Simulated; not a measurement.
# BaCaMgN2: complex band structure

Wanted: the relaxed cell of BaCaMgN2, its band edges and its decay constants. It is built by putting Ba for part of the Mg in the CaMg2N2 structure of space group P-3m1, with the volume rescaled by atomic radii. The parent structure comes from the Materials Project.

Calculated with an electronic-structure code; PBEsol DFT, plane waves, PAW files, in the first sound run; inputs show where later runs differ.

This is a report of a sequence of runs, with most program output left out.

The structure was built from a prototype and need not be the compound's stable phase.

## 1. The starting structure

The structure is trigonal, space group P3m1 (No. 156). The conventional cell has a = 3.823 Å, b = 3.823 Å, c = 6.549 Å, α = 90.00°, β = 90.00°, γ = 120.00°. Nearest to Ca lie 6 N at 2.82 Å. Nearest to Ba lie 4 N at 2.29 to 2.44 Å. Nearest to Mg lie 4 N at 2.29 to 2.44 Å. Nearest to N lie 3 Mg at 2.29 Å and 1 Ba at 2.44 Å and 3 Ca at 2.82 Å. Nearest to N lie 3 Ba at 2.29 Å and 1 Mg at 2.44 Å and 3 Ca at 2.82 Å. It derives from CaMg2N2. Ba for part of the Mg in the CaMg2N2 structure of space group P-3m1. Farther neighbours and most contacts between anions are not listed.

## 2. Cell and atoms at rest

The substituted atoms don't fit the parent's cell, so cell and atoms relax together. A small smearing keeps the run stable in case the gap closes on the way.

Input file input.yaml:

```yaml
crystal:
  lattice:
    - [3.8229939477, 0.0, 0.0]
    - [-1.9114969738, 3.3108098772, 0.0]
    - [0.0, 0.0, 6.5490200601]
  atoms:
    - { symbol: Ca, position: [0.0, 0.0, 0.5] }
    - { symbol: Ba, position: [0.3333333333, 0.6666666667, 0.8599052] }
    - { symbol: Mg, position: [0.6666666667, 0.3333333333, 0.1400948] }
    - { symbol: "N", position: [0.3333333333, 0.6666666667, 0.23250568] }
    - { symbol: "N", position: [0.6666666667, 0.3333333333, 0.76749432] }
kpoints:
  mp_grid: { grid: [6, 6, 4] }
scf:
  occupations: { method: gaussian, width: 0.03 }
hamiltonian:
  xc: pbesol
output:
  forces: true
  stress: true
relax:
  f_tol: 0.02
  max_steps: 60
  cell: {}
```

Launch:

```console
$ dft run input.yaml --threads 2 --pin off --max-ram 4096MiB --backend cpu --events-out ev --progress --plain --runs-dir out
```

Wall time 49 s (2 threads of Arm Neoverse V2, shared host); peak memory 0.36 GiB; 95 s of CPU time.

Relaxation path:

```
step  energy less that of the first step (eV)  largest force component (eV/Å)  pressure (GPa)  volume (Å³)
   1                                   0.0000                          2.5064           11.16        82.89
   2                                  -0.9373                          1.2679            2.18        87.37
   3                                  -1.2809                          1.4467           -1.23        88.81
   4                                  -1.8005                          1.2665           -2.42        89.51
   5                                  -2.2699                          0.6394           -1.56        89.41
   6                                  -2.4357                          0.5066            0.01        88.89
   7                                  -2.5059                          0.2800            0.50        87.55
   8                                  -2.0262                          3.0404            3.65        88.81
   9                                  -2.5140                          0.0614            0.08        88.23
  10                                  -2.5149                          0.0351           -0.01        88.40
  11                                  -2.5149                          0.0457           -0.05        88.40
  12                                  -2.5151                          0.0025           -0.01        88.38
 13*                                  -2.6077                          0.0120            0.99        88.38
  14                                  -2.6228                          0.0399            0.48        89.53
  15                                  -2.6316                          0.0798            0.09        91.14
  16                                  -2.6315                          0.1150           -0.19        91.38
  17                                  -2.6330                          0.0186            0.19        91.12
  18                                  -2.6328                          0.0014            0.01        91.40
 19*                                  -2.6392                          0.0021            0.04        91.40
  20                                  -2.6391                          0.0038            0.01        91.62
 21*                                  -2.6394                          0.0038            0.01        91.62
```

Relaxation steps marked * repeat the geometry before them on a plane-wave basis chosen anew for their cell, so energy and pressure can jump there. Relaxation steps 8, 11 were tried and not accepted.

Forces are held to the 6 operations that the run works with; a distortion that breaks them can't arise in this run.

```
     cell as run  before  after   change
           a (Å)   3.823  3.575   -6.5 %
           b (Å)   3.823  3.575   -6.5 %
           c (Å)   6.549  8.278  +26.4 %
volume (Å³/atom)   16.58  18.32  +10.5 %
```

The atoms that moved most (Å, as changes of fractional coordinates times the final cell):

```
atom     dx     dy      dz  length
  N5  0.000  0.000  -0.871   0.871
 Mg3  0.000  0.000   0.730   0.730
  N4  0.000  0.000   0.425   0.425
 Ba2  0.000  0.000  -0.212   0.212
 Ca1  0.000  0.000  -0.073   0.073
```

The relaxed structure:

```cif
data_structure
_symmetry_space_group_name_H-M 'P 1'
_symmetry_Int_Tables_number 1
_cell_length_a 3.5748
_cell_length_b 3.5748
_cell_length_c 8.2783
_cell_angle_alpha 90.000
_cell_angle_beta 90.000
_cell_angle_gamma 120.000
_cell_volume 91.62
loop_
_atom_site_label
_atom_site_type_symbol
_atom_site_fract_x
_atom_site_fract_y
_atom_site_fract_z
_atom_site_occupancy
Ca1 Ca 0.00000 0.00000 0.49124 1
Ba2 Ba 0.33333 0.66667 0.83428 1
Mg3 Mg 0.66667 0.33333 0.22832 1
N4 N 0.33333 0.66667 0.28384 1
N5 N 0.66667 0.33333 0.66232 1
```

Numbers from this step:

```yaml
free_energy: -10328.5501 eV
fermi_energy: 8.437 eV
pressure: 0.005600 GPa
```

The largest force component on a free atom ends at 0.0038 eV/Å.

## 3. Band edges

The energy window and the wavevectors of the next steps follow from the band edges, so these are searched first, off the mesh as well.

Input file input.yaml:

```yaml
crystal:
  lattice:
    - [3.5748151471, 0.0, 0.0]
    - [-1.7874075735, 3.0958807312, 0.0]
    - [0.0, 0.0, 8.2783462037]
  atoms:
    - { symbol: Ca, position: [0.0, 0.0, 0.4912366724] }
    - { symbol: Ba, position: [0.3333333333, 0.6666666667, 0.8342847742] }
    - { symbol: Mg, position: [0.6666666667, 0.3333333333, 0.228324991] }
    - { symbol: "N", position: [0.3333333333, 0.6666666667, 0.2838377807] }
    - { symbol: "N", position: [0.6666666667, 0.3333333333, 0.6623157817] }
kpoints:
  mp_grid: { grid: [8, 8, 4] }
  band_path: { path: [VBM, CBM], npoints: 30 }
scf:
  occupations: { method: fixed }
hamiltonian:
  xc: pbesol
output:
  eigenvalues: true
  write_potential: true
  write_density: true
  volumetric_format: npy
```

Wall time 11 s (2 threads); peak memory 0.35 GiB.

Numbers from this step:

```yaml
free_energy: -10328.5521 eV
fermi_energy: 7.977 eV
gap_on_the_k_mesh: 0.9178 eV
gap_on_path: 0.9178 eV, by band count; negative where bands overlap
direct_gap_on_path: 0.9494 eV
edge_places_on_path: 0, 0.3795 1/A along the path
```

The electronic bands at the labelled points (eV, zero at the Fermi level (highest filled level under fixed occupations); v1 is the highest filled band, c1 the lowest empty one):

```
  point     v4     v3     v2     v1    c1    c2    c3    c4
    VBM  -0.56  -0.56   0.00   0.00  1.74  2.83  4.59  4.77
halfway  -0.55  -0.55  -0.02  -0.02  1.28  3.29  4.66  4.77
    CBM  -0.54  -0.54  -0.03  -0.03  0.92  3.65  4.77  4.77
```

The searched edges give 0.918 eV, as on the mesh.

## 4. Complex bands, plane (100), k-mesh 8×4×8

This step: PBEsol DFT, plane waves, PAW files; complex bands by layer matching along the plane's normal.

The same crystal is laid in a cell whose first two vectors span the (100) plane (indices of the standard conventional cell, whose axes can be ordered otherwise than in the bulk input). At fixed energy and wavevector in the plane the solver finds all kz, real and complex. A few wavevectors are listed, (0, 0), (0, -0.5) and (0.5, 0) in units of the plane's reciprocal vectors; the slowest state needn't be among them.

Input file input.yaml:

```yaml
crystal:
  lattice:
    - [3.574815147, 0.0, 0.0]
    - [0.0, 8.278346204, 0.0]
    - [1.787407574, 0.0, 3.095880731]
  atoms:
    - { symbol: Ca, position: [0.0, 0.4912366724, 0.0] }
    - { symbol: Ba, position: [0.3333333333, 0.8342847742, 0.3333333333] }
    - { symbol: Mg, position: [0.6666666667, 0.228324991, 0.6666666667] }
    - { symbol: "N", position: [0.3333333333, 0.2838377807, 0.3333333333] }
    - { symbol: "N", position: [0.6666666667, 0.6623157817, 0.6666666667] }
kpoints:
  mp_grid: { grid: [8, 4, 8] }
scf:
  occupations: { method: fixed }
hamiltonian:
  xc: pbesol
output:
  eigenvalues: true
  transmission:
    leads: [[0, 0]]
    kpoints: [[0.0, 0.0], [0.0, -0.5], [0.5, 0.0]]
    e_range: [-1.0, 1.92]
    de: 0.07
```

Wall time 52 s (2 threads); peak memory 0.65 GiB; 82 s of CPU time.

Numbers from this step:

| Item | Value |
| --- | --- |
| level to which the leads are filled | 0.4589 eV from the Fermi level |
| decay constant at the filling level, zone centre | 0.1180 Å⁻¹ |
| decay constant at the filling level, slowest listed point | 0.118 Å⁻¹ |

K parallel (0, 0); values up to 1.5 1/Å, a degenerate pair printed once or twice; energies at which all values exceed this have no row. Table of Im kz of the slowest decaying states by energy, zero at the highest filled level on the SCF mesh:

```
energy (eV)  decay 1 (Å⁻¹)  decay 2 (Å⁻¹)  decay 3 (Å⁻¹)  decay 4 (Å⁻¹)
      -1.00          0.238          0.242          0.254          0.468
      -0.86          0.163          0.232          0.348          0.420
      -0.72         0.0906          0.171          0.187          0.188
      -0.58          0.163          0.190          0.380          0.492
      -0.44          0.118          0.137          0.167          0.447
      -0.30         0.0538          0.230          0.248          0.480
      -0.16          0.130          0.204          0.299          0.494
      -0.02         0.0293          0.106          0.262          0.336
       0.12         0.0903          0.298          0.341          0.365
       0.26          0.111          0.324          0.388          0.447
       0.40          0.118          0.343          0.407          0.481
       0.61          0.110          0.363          0.431          0.469
       0.75         0.0899          0.372          0.444          0.458
       0.89         0.0399          0.379          0.445          0.456
       1.03          0.384          0.429          0.466          0.495
       1.17          0.388          0.409          0.475          0.481
       1.31          0.383          0.390          0.463          0.483
       1.45          0.349          0.392          0.440          0.491
       1.59          0.298          0.393          0.410          0.498
       1.73          0.188          0.365          0.396          0.504
       1.87          0.185          0.256          0.399          0.510
```

K parallel (0, 0). The Re kz of states that move upwards by energy, zero at the highest filled level on the SCF mesh:

```
energy (eV)  channel 1 (Å⁻¹)  channel 2 (Å⁻¹)  channel 3 (Å⁻¹)
      -1.00           -0.147                -                -
      -0.93                -                -                -
      -0.79           -0.368            0.847                -
      -0.72           -0.279                -                -
      -0.58           -0.893           -0.644           -0.114
      -0.51           -0.806           -0.515            0.181
      -0.44           -0.731                -                -
      -0.30           -0.190                -                -
      -0.23           -0.144                -                -
      -0.09           -0.254          -0.0663                -
      -0.02                -                -                -
       0.12                -                -                -
       0.19                -                -                -
       0.26                -                -                -
       0.40                -                -                -
       0.47                -                -                -
       0.61                -                -                -
       0.68                -                -                -
       0.75                -                -                -
       0.89                -                -                -
       0.96           0.0516                -                -
       1.10            0.116                -                -
       1.17            0.142                -                -
       1.31            0.193                -                -
       1.38            0.219                -                -
       1.45            0.247                -                -
       1.59            0.312                -                -
       1.66            0.355                -                -
       1.80            0.857                -                -
       1.87                -                -                -
```

K parallel (0, -0.5); values up to 1.5 1/Å, a degenerate pair printed once or twice; energies at which all values exceed this have no row. Table of Im kz of the slowest decaying states by energy, zero at the highest filled level on the SCF mesh:

```
energy (eV)  decay 1 (Å⁻¹)  decay 2 (Å⁻¹)  decay 3 (Å⁻¹)  decay 4 (Å⁻¹)
      -1.00          0.162          0.209          0.285          0.441
      -0.79         0.0212          0.149          0.246          0.348
      -0.58         0.0831          0.128          0.187          0.269
      -0.37         0.0276          0.239          0.248          0.338
      -0.16          0.178          0.310          0.339          0.423
      -0.02          0.237          0.326          0.467          0.508
       0.05         0.0721          0.215          0.256          0.331
       0.26          0.153          0.292          0.336          0.441
       0.40          0.181          0.307          0.334          0.526
       0.61          0.211          0.321          0.322          0.564
       0.82          0.230          0.301          0.327          0.569
       1.03          0.240          0.264          0.326          0.566
       1.24          0.203          0.244          0.318          0.555
       1.45         0.0398          0.237          0.300          0.534
       1.66          0.197          0.257          0.496          0.620
       1.87         0.0707          0.365          0.409          0.579
```

K parallel (0.5, 0); values up to 1.5 1/Å, a degenerate pair printed once or twice; energies at which all values exceed this have no row. Table of Im kz of the slowest decaying states by energy, zero at the highest filled level on the SCF mesh:

```
energy (eV)  decay 1 (Å⁻¹)  decay 2 (Å⁻¹)  decay 3 (Å⁻¹)  decay 4 (Å⁻¹)
      -1.00          0.154          0.428          0.827           1.38
      -0.86          0.174          0.310          0.786           1.37
      -0.72         0.0487          0.129          0.743           1.35
      -0.58          0.151          0.152          0.699           1.33
      -0.44          0.138          0.245          0.658           1.31
      -0.30          0.145          0.306          0.627           1.30
      -0.16          0.134          0.368          0.609           1.28
      -0.02          0.181          0.207          0.416          0.601
       0.12          0.245          0.246          0.446          0.597
       0.26          0.275          0.281          0.467          0.594
       0.40          0.299          0.305          0.480          0.591
       0.61          0.330          0.330          0.459          0.522
       0.75          0.340          0.349          0.449          0.538
       0.89          0.347          0.370          0.440          0.546
       1.03          0.349          0.395          0.430          0.538
       1.17          0.346          0.419          0.434          0.502
       1.31          0.336          0.406          0.469          0.552
       1.45          0.315          0.391          0.469          0.550
       1.59          0.273          0.376          0.469          0.548
       1.73          0.188          0.358          0.472          0.545
       1.87          0.338          0.477          0.542          0.934
```

At the listed wavevectors the last open channel is at -0.02 eV and the next at +0.96 eV on the grid. At +0.47 eV, the grid energy nearest the filling level (the middle of the gap on the SCF mesh), the slowest state at the listed wavevectors decays with κ = 0.118 Å⁻¹, its amplitude falling by e over 8.5 Å. Through 1 nm of this crystal that state's transmission falls by exp(−2 × 0.118 Å⁻¹ × 10 Å) = 0.094.

## 5. Decay over the two-dimensional zone

The listed points could miss the slowest state, so one energy near mid-gap is solved on a mesh of 12×8.

Changes to input.yaml since step 4:

```diff
@@ -19,6 +19,2 @@
   eigenvalues: true
-  transmission:
-    leads: [[0, 0]]
-    kpoints: [[0.0, 0.0], [0.0, -0.5], [0.5, 0.0]]
-    e_range: [-1.0, 1.92]
-    de: 0.07
+  transmission: { leads: [[0, 0]], kmesh: [12, 8], e_range: [0.46, 0.47], de: 0.05 }
```

It took 44 s on 2 threads; peak memory 0.71 GiB.

This step gave:

```yaml
least_decay_constant_on_the_mesh: 0.1182 Å⁻¹
```

Slowest decay constant (1/Å; 0 where a channel is open) over k1 and k2. At 0.4600 eV from the Fermi level.

Ten even steps from '0' (0.118) to '9' (0.308):
```
887787378778
987786268778
997894049879
998994049989
997894049879
987786268778
887787378778
887798389778
```
Columns: k1 (b1) from -0.5 to 0.417; rows upwards: k2 (b2) from -0.5 to 0.375.

The least value on the mesh is 0.118 Å⁻¹ at +0.46 eV. At that energy the listed points give about 0.118 Å⁻¹ by interpolation, so the mesh holds no clearly slower state.

[end of part 1 of 2]

[Logs are printed without paths, hosts, clocks, repeated set-up lines and the standing remarks that a program may print on its own settings, such as how far it seeks lower states.]

[Hosts, paths, dates, database ids (printed as entryN), source tags and the programs' standing remarks are cut or masked in the printed files.]
